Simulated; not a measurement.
# What other settings do to the phonons of YAlSe3 (model cell, started as cubic perovskite with Al in the octahedra), part 2 of 2

Aim: a phonon run on YAlSe3 (model cell, started as cubic perovskite with Al in the octahedra) at the usual settings, then tests of other inputs against it.

DFT PBEsol, scalar-relativistic, plane waves, PAW; PAW set soft_1.

So far, highest frequency on the path or at a solved wavevector (cm⁻¹): step 3 (response at finite wavevector) 354.

The structure was built from a prototype and need not be the compound's stable phase.

## (5) Test: first element's mass doubled

The change under test: first element's mass doubled. Force constants stay, and frequencies scale with the masses.

This step: DFT PBEsol, scalar-relativistic, plane waves, PAW; PAW set soft_1.

Input file input.yaml:

```yaml
crystal:
  lattice:
    - [4.8323304856, 0.0, 0.0]
    - [0.0, 4.8323304856, 0.0]
    - [0.0, 0.0, 4.8323304856]
  atoms:
    - { symbol: "Y", position: [0.0, 0.0, 0.0] }
    - { symbol: Al, position: [0.5, 0.5, 0.5] }
    - { symbol: Se, position: [0.5, 0.5, 0.0] }
    - { symbol: Se, position: [0.5, 0.0, 0.5] }
    - { symbol: Se, position: [0.0, 0.5, 0.5] }
kpoints:
  mp_grid: { grid: [8, 8, 8] }
hamiltonian:
  xc: pbesol
  pseudopotentials: { kind: paw, paw: { folder: soft_1 }, xc_functional: pbe }
scf:
  occupations: { method: methfessel_paxton, width: 0.2 }
output:
  eigenvalues: true
phonons:
  method: dfpt
  qmesh: [2, 2, 2]
  temperatures: { t_max: 1000, t_step: 50 }
  qpath:
    path:
      - [[0.0, 0.0, 0.0], [0.0, 0.5, 0.0], [0.5, 0.5, 0.0], [0.0, 0.0, 0.0], [0.5, 0.5, 0.5], [0.0, 0.5, 0.0]]
      - [[0.5, 0.5, 0.5], [0.5, 0.5, 0.0]]
    npoints: 10
  masses: [{ species: "Y", mass: 177.812 }]
```

Command:

```
> dft run input.yaml --threads 4 --pin off --max-ram 16384MiB --backend cpu --events-out ev --progress --plain --runs-dir out
```

Numbers of over 12 decimals in the logs are rounded to 6 here.

The program printed:

```text
Engine: dft, aarch64-unknown-linux-gnu
Pseudopotentials: kind: paw
Pseudopotential: Y, paw, valence charge 11, recommended cutoff 420 eV (normal), soft_1/Y.paw
Pseudopotential: Al, paw, valence charge 3, recommended cutoff 420 eV (normal), soft_1/Al.paw
Pseudopotential: Se, paw, valence charge 16, recommended cutoff 420 eV (normal), soft_1/Se.paw
Functional definition: PBEsol
  exchange = pbesol_x
  correlation = pbesol_c
Crystal: 5 atoms, lattice volume = 112.842 Å³
Basis set: ecut = 420 eV, 2205 PW (Γ), exchange–correlation on 72×72×72 points (8 copies of the dense FFT grid, shifted against one another)
Bands: 38, of which v1, the nominal top of the filled ones, is band 31 counted from 1 (30 counted from 0)
Symmetry: 48 space group operations
k-points: 35 of 512
Non-local potential: Y, projectors of the file, l = 0: 3, l = 1: 2, l = 2: 2, l = 3: 1
Non-local potential: Al, projectors of the file, l = 0: 2, l = 1: 2, l = 2: 1
Non-local potential: Se, projectors of the file, l = 0: 2, l = 1: 2, l = 2: 3, l = 3: 1
PAW form: soft (Blöchl's): semilocal exchange-correlation on the pseudo side does not see the compensation charge
PAW frozen core: Y, regenerated for the run's functional, and the local potential with it (the file was generated under x = pbe(κ = 0.804, μ = 0.219515), c = pbe(β = 0.066725))
PAW frozen core: Al, regenerated for the run's functional, and the local potential with it (the file was generated under x = pbe(κ = 0.804, μ = 0.219515), c = pbe(β = 0.066725))
PAW frozen core: Se, regenerated for the run's functional, and the local potential with it (the file was generated under x = pbe(κ = 0.804, μ = 0.219515), c = pbe(β = 0.066725))
PAW one-centre angular grid: Y, 590 points (default); XC on 64 Gauss nodes
PAW one-centre angular grid: Al, 110 points (default); XC on 64 Gauss nodes
PAW one-centre angular grid: Se, 590 points (default); XC on 64 Gauss nodes
Initial density: superposition of atomic densities (chi_scale 0.1, normalization cell, long waves kept (reshape's long-wave potential 0.00 eV rms))
Initial wavefunctions: pseudopotential atomic-orbital guess
Functional: x = pbesol(κ = 0.804, μ = 0.123457), c = pbesol(β = 0.046)
SCF iter   1: F=—  HF=-20596.788762 eV  |F-HF|=—  |Δ(HF+E_count)|=         —  Δρ=3.10e-2  dr2=1.36e0  ethr=3.10e-3  ⟨swp⟩=6.2  Hψ=5194  notcnv=0
preconditioner: auto → Resta (q_TF=auto, 2.469 Å⁻¹)  ε∞=6.2  [insulator: Δε(μ)=0.156 eV  Ē_g=7.529 eV  σ=0.200 eV  W_gap=0.61  n_scr=26 (ndim 8)  ℏωp=17.1 eV  f_vac=0.000  D(μ)=1.11/eV (n_scr^D=6)  ε∞_Penn≈6.2]
SCF iter   2: F=—  HF=-20596.529387 eV  |F-HF|=—  |Δ(HF+E_count)|=   2.59e-1  S|Δr|=    0.00e0  Δρ=1.68e-2  dr2=3.68e-1  ethr=2.19e-3  ⟨swp⟩=2.0  Hψ=1796  notcnv=0  defer=30
SCF iter   3: F=—  HF=-20596.423035 eV  |F-HF|=—  |Δ(HF+E_count)|=   1.06e-1  S|Δr|=    0.00e0  Δρ=2.71e-3  dr2=9.67e-3  ethr=5.93e-4  ⟨swp⟩=2.0  Hψ=2076  notcnv=0  defer=30
SCF iter   4: F=—  HF=-20596.421834 eV  |F-HF|=—  |Δ(HF+E_count)|=   1.20e-3  S|Δr|=    0.00e0  Δρ=8.46e-4  dr2=9.02e-4  ethr=1.56e-5  ⟨swp⟩=2.0  Hψ=2376  notcnv=0  defer=30
SCF iter   5: F=—  HF=-20596.421343 eV  |F-HF|=—  |Δ(HF+E_count)|=   4.91e-4  S|Δr|=    0.00e0  Δρ=2.72e-4  dr2=6.78e-5  ethr=1.45e-6  ⟨swp⟩=2.0  Hψ=2384  notcnv=0  defer=30
SCF iter   6: F=—  HF=-20596.421355 eV  |F-HF|=—  |Δ(HF+E_count)|=   1.21e-5  S|Δr|=    0.00e0  Δρ=6.01e-5  dr2=6.06e-6  ethr=1.09e-7  ⟨swp⟩=2.4  Hψ=2395  notcnv=0  defer=30
SCF iter   7: F=—  HF=-20596.421356 eV  |F-HF|=—  |Δ(HF+E_count)|=   1.10e-6  S|Δr|=    0.00e0  Δρ=1.22e-5  dr2=3.76e-7  ethr=9.77e-9  ⟨swp⟩=2.2  Hψ=2181  notcnv=0  defer=30
SCF iter   8: F=—  HF=-20596.421356 eV  |F-HF|=—  |Δ(HF+E_count)|=   1.04e-8  S|Δr|=    0.00e0  Δρ=2.41e-6  dr2=9.11e-9  ethr=6.06e-10  ⟨swp⟩=2.0  Hψ=1693  notcnv=0  defer=30
SCF iter   9: F=—  HF=-20596.421356 eV  |F-HF|=—  |Δ(HF+E_count)|=  3.35e-10  S|Δr|=    0.00e0  Δρ=6.18e-7  dr2=4.66e-10  ethr=1.47e-11  ⟨swp⟩=2.3  Hψ=2290  notcnv=0  defer=30
SCF iter  10: F=-20596.421356 eV  HF=-20596.421356 eV  |F-HF|=1.09e-11  |Δ(HF+E_count)|=  4.37e-11  S|Δr|=    0.00e0  Δρ=8.56e-8  dr2=8.42e-12  ethr=1.00e-12  ⟨swp⟩=8.7  Hψ=7016  notcnv=0
the search or the solves at the SCF's close seem to have found levels that the self-consistency loop had missed (the run counts 1). By its estimate they hold under 1e-12 electrons; where the run keeps them, the occupations were computed again with them
SCF 1 converged in 10 iterations: F = -20596.421356 eV  dr2 = 8.42e-12
[...]
eigensolver tolerance schedule: the retry pair's looser diagonalisation over-reported the residual by 221431.15 of it (diagonalisation noise at an unbounded share of the residual, at the tolerance the schedule requests for it); recorded, not acted on — ethr = c·dr2/N_el stays at c = 1.0e-1
[...]
SCF 2 converged in 3 iterations: F = -20596.421356 eV  dr2 = 8.93e-12
[...]
phonons: the bands overlap, so this run is a metal and interpolates without the dipole-dipole term. If the crystal is really an insulator or semiconductor, its LO-TO splitting is missing
NSCF: frozen V_eff on 35 k-points
NSCF: frozen V_eff on 125 k-points
DFPT response loops at q = (0, 0, 0) (fractional): preconditioner auto → Kerker (q_TF=auto, 2.469 Å⁻¹) (partly filled bands, converged f_vac=0.000); β = 1.00, the filter's whole step (`scf.mixing.beta` (0.50) is not read by the response loops under this deck's `scf.mixing.preconditioner`; to damp them name `kerker` or `kerker_dos`, under which they read `scf.mixing.beta`, and type it under 1.00, their step now; both keys bind the ground state too); Broyden in place of MSR1
NSCF: frozen V_eff on 250 k-points
DFPT response loops at q = (0, 0, -0.5) (fractional): mixed as the last ones told, above
NSCF: frozen V_eff on 250 k-points
DFPT response loops at q = (0, -0.5, -0.5) (fractional): mixed as the last ones told, above
```

The job ended after 4.8 min (4 threads of Arm Neoverse V1, shared host; peak memory 1.6 GiB).

The run was cut off at the time limit after its SCF cycle had converged; no result of it is taken.

The program's message: “Warning: R”

## (6) Summary of results

| Quantity | Value |
| --- | --- |
| highest optical mode at the zone centre (no LO-TO term), base | 346 cm⁻¹ |
| lowest optical zone-centre mode, base | -126 cm⁻¹ |

What this shows: With Raman on, field off the run was refused at the start: Raman tensors without the field response. With first element's mass doubled the run was stopped at its time limit after 288 s, which says nothing on the setting. The base run itself has imaginary modes: it ran to its end, but the structure is not a minimum. With no gap, or one that is small against the smearing, the frequencies hang on the k mesh and the smearing, most of all near Kohn anomalies. The PAW files were made for PBE and serve the other functionals too. The starting cell was built on a prototype and not taken from a measurement, so the phase need not exist. These are harmonic frequencies at zero temperature: anharmonic shifts, linewidths and thermal expansion are left out.

[Logs are printed without paths, hosts, clocks, repeated set-up lines and the standing remarks that a program may print on its own settings, such as how far it seeks lower states.]

[Hosts, paths, dates, database ids (printed as entryN), source tags and the programs' standing remarks are cut or masked in the printed files.]
